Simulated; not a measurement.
Records of electronic-structure calculations.

How Cd(0001) screens a field. The cell holds 6 atoms: 6 Cd. Its edges and angles: a = 2.980 Å, b = 2.980 Å, c = 32.051 Å, α = 90.0°, β = 90.0°, γ = 60.0°. Vacuum lies along c. The calculation used plane-wave DFT, PBE, built-in PAW (and 2 further levels or steps), with cutoff 420 eV, 18×18×1 k-mesh, Fermi-Dirac occupations, smearing width 0.1 eV, metal Cd, face 0001, 6 layers in one of its runs. The work function is 3.84 eV. The image plane, upper face is 1.69 Å. The induced electrons on the upper face over ε₀E are -0.999, the equivalent conductor thickness p/(ε₀AE) is 17.4 Å and the inner field over outer field is 0.00146. It took 10 runs, 6.9 min in all on 4 threads of Arm Neoverse V2, shared host (the runs of this entry). The induced charge has its centre 1.69 Å outside the outermost atoms; this is the plane from which a capacitor's gap or an image potential counts. The equivalent conductor thickness exceeds the distance between the outer atoms by 3.37 Å, about the sum of the two image-plane distances. The program's warnings: xc potential rough in thin density. The atoms are held at bulk positions with the tabulated experimental lattice constant.

[Hosts, paths, dates, database ids (printed as entryN), source tags and the programs' standing remarks are cut or masked in the printed files.]

[Maps of the electrostatic potential energy from the program leave out the sawtooth potential of an applied field or a dipole correction, so their vacuum need not be flat; planar profiles and work functions include it.]
